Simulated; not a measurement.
# Dipole repulsion and the weakening of the Na bond on Ag(111) between 1/9 and 1/4 monolayer

Alkali atoms on a metal lower its work function, which helps electrons to leave, but each atom is held less firmly as the layer grows denser. For Na on Ag(111) we ask how much of this weakening, between 1/9 and 1/4 monolayer, comes from the mutual repulsion of the surface dipoles. The change of work function gives the size of the dipoles, and electrostatics does the rest.

## From work function to repulsion

Let each adatom carry a charge q at height d above the image plane of the metal, and put μ = qd. A sheet of n such charges per unit area has the field nq/ε₀ between itself and the metal. The potential step across the height d shifts the work function by

Δφ = −e n μ/ε₀ (Helmholtz).

Two adatoms a distance r apart repel directly, and each is attracted by the other's image. Their interaction energy is

(q²/4πε₀) [1/r − 1/√(r² + 4d²)] ≈ 2μ²/(4πε₀r³) for r ≫ d.

We sum over a triangular net and share each pair between two adatoms. The energy per adatom is then Kμ², with

K = S n^(3/2)/(4πε₀).

The dipole also yields to the field of its neighbours. With μ₀ the dipole of a lone adatom and α its polarisability, taken as constant, we minimise

U = (μ − μ₀)²/2α + Kμ².

This gives Topping's depolarisation law and the energy at the minimum:

1/μ = (1 + 2αK)/μ₀

U = K μ μ₀

The energy includes the cost of shrinking the dipole. For α → 0 it returns to Kμ².

For two coverages, μ₀ = μ₁(1 + 2αK₁) = μ₂(1 + 2αK₂). Putting the first form into U₂ and the second into U₁, we find that the terms in α cancel:

U₂ − U₁ = μ₁ μ₂ (K₂ − K₁).

The difference therefore depends only on the dipoles at the two coverages. The extrapolated μ₀ affects U₁ and U₂ separately, but not the answer we seek.

## The two layers

| quantity | symbol | value | unit | origin |
| --- | --- | --- | --- | --- |
| area of the 1×1 cell | A_1 | 7.243 | Å² | from the measured lattice constant |
| work function of the clean face | φ_0 | 4.469 | eV | computed [1] |
| work function at 1/9 ML | φ_1 | 2.631 | eV | computed [1] |
| work function at 1/4 ML | φ_2 | 1.938 | eV | computed [1] |
| lattice sum Σ 1/r³ over a triangular net, in units of n^(3/2) | S | 8.893 | – | pure number |
| total energy of the clean slab, 1×1 cell | E_clean | −30361.5275 | eV | computed [1] |
| total energy of the cell of 9 surface atoms with one Na | E_1 | −2.74740661×10⁵ | eV | computed [1] |
| total energy of the cell of 4 surface atoms with one Na | E_2 | −1.22932878×10⁵ | eV | computed [1] |

[1] Computed: unnamed code, plane-wave DFT, PBE, built-in PAW.

Constants: e^2/4πε_0 = 14.4 eV Å.

Index 1 stands for 1/9 monolayer and index 2 for 1/4. Dipoles are in e Å, so that e²/4πε₀ = 14.4 eV Å carries all the electrical units.

**Dipoles.** The densities of adatoms are

n₁ = 1/(9 × 7.243 Å²) = 0.01534 Å⁻²

n₂ = 1/(4 × 7.243 Å²) = 0.03452 Å⁻²

The Helmholtz law, solved for μ, gives

μ₁ = (4.469 − 2.631) eV / (4π × 14.4 eV Å × 0.01534 Å⁻²) = 1.838/2.776 e Å = 0.662 e Å

μ₂ = (4.469 − 1.938) eV / (4π × 14.4 eV Å × 0.03452 Å⁻²) = 2.531/6.247 e Å = 0.405 e Å

The positive end points outwards. The denser layer has the smaller dipole per atom, as depolarisation requires.

**Lone adatom.** A straight line for 1/μ against n^(3/2), drawn through the two points and continued to n = 0, gives

μ₀ = (n₂^(3/2) − n₁^(3/2)) / (n₂^(3/2)/μ₁ − n₁^(3/2)/μ₂)

μ₀ = 0.004514/(0.009688 − 0.004691) e Å = 0.903 e Å

**Repulsion.** From U = Kμμ₀,

U₁ = 14.4 × 8.893 × 0.662 × 0.903 × 0.01534^(3/2) eV = 0.145 eV

U₂ = 14.4 × 8.893 × 0.405 × 0.903 × 0.03452^(3/2) eV = 0.300 eV

The predicted weakening of the bond is

ΔU = 0.300 eV − 0.145 eV = 0.155 eV

**Total energies.** The adsorption energy is the energy of the covered slab less those of the clean slab and the free atom. The free atom drops out between two coverages:

ΔE_ad = (E₂ − 4E_clean) − (E₁ − 9E_clean)

ΔE_ad = (−122932.878 + 4 × 30361.5275) eV − (−274740.661 + 9 × 30361.5275) eV = 0.146 eV

All decimals must be kept, because both brackets are close to −1487 eV. The positive sign means weaker binding at the higher coverage.

| step | symbol | value | unit |
| --- | --- | --- | --- |
| adatoms an area at coverage 1 | n_1 | 0.01534 | Å⁻² |
| dipole an adatom at coverage 1, positive end outwards | μ_1 | 0.662 | e Å |
| adatoms an area at coverage 2 | n_2 | 0.03452 | Å⁻² |
| dipole an adatom at coverage 2, positive end outwards | μ_2 | 0.405 | e Å |
| dipole of a lone adatom, from 1/μ extrapolated in n^(3/2) | μ_0 | 0.903 | e Å |
| dipole repulsion an adatom at coverage 1 | U_1 | 0.145 | eV |
| dipole repulsion an adatom at coverage 2 | U_2 | 0.300 | eV |
| predicted weakening of the bond | ΔU | 0.155 | eV |
| change of adsorption energy from total energies | ΔE_ad | 0.146 | eV |

| quantity | model | reference value | unit | model less reference |
| --- | --- | --- | --- | --- |
| change of adsorption energy | 0.155 | 0.146 (a) | eV | +0.0090 |

(a) Full calculation: the total energies in the data.

## What the agreement shows

The dipole repulsion accounts for the whole weakening, within the accuracy of the calculation. The estimate lies 0.009 eV above the change in the computed total energies, while the numerical noise of these thin slabs is some hundredths of an eV. A noise of 0.03 eV is about a fifth of the effect, so a smaller contribution of another kind, of either sign, could go unseen.

The reference is a density-functional calculation (PBE) and supplies the work functions as well. The comparison therefore tests the dipole picture, not the functional. It is still a real test, since no total energy enters the estimate.

The predicted difference is proportional to each of the two work-function shifts. An error of 0.1 eV in the clean work function, which enters both, would change ΔU by about a tenth.

## Where the formula holds

**Spacing.** The next term in the expansion of the pair energy multiplies it by 1 − 3d²/r². If the lone adatom had given up one full electron, its dipole would put d near 0.9 Å; a smaller charge would mean a larger height. At 1/4 monolayer the neighbours are about 5.8 Å apart. With d about 1 Å, the nearest-neighbour term is too large by roughly a tenth. Correcting the lattice sum for this would lower ΔU by about 0.01 eV. The point-dipole form is thus still usable here, but it worsens as the layer fills.

**Higher coverage.** When the outer orbitals of neighbouring Na atoms overlap strongly, the layer becomes metallic. Separate dipoles with a constant polarisability then lose their meaning, and metallic bonding within the layer takes over.

**Lower coverage.** The repulsion fades as n^(3/2), apart from the slow recovery of the dipole. Once it is small, the weak oscillating interaction carried by the surface state of Ag(111) can compete with it.

**Temperature.** The lattice sum belongs to an ordered triangular net. Heating lets the adatoms wander, and close pairs weigh heavily in 1/r³. The sum must then be replaced by an average over the actual distances between the atoms.

Measured cost of this study's runs, whether or not they are used above (PBE, cutoff 420 eV), all on 4 threads of Arm Neoverse V1, shared host:

| run | formula | atoms | k-mesh | wall time |
| --- | --- | --- | --- | --- |
| relaxation of atoms | Ag | 4 | 12×12×1 | 10 s |
| relaxation of atoms | NaAg36 | 37 | 4×4×1 | 11 min |
| relaxation of atoms and DOS | NaAg16 | 17 | 6×6×1 | 2.7 min |
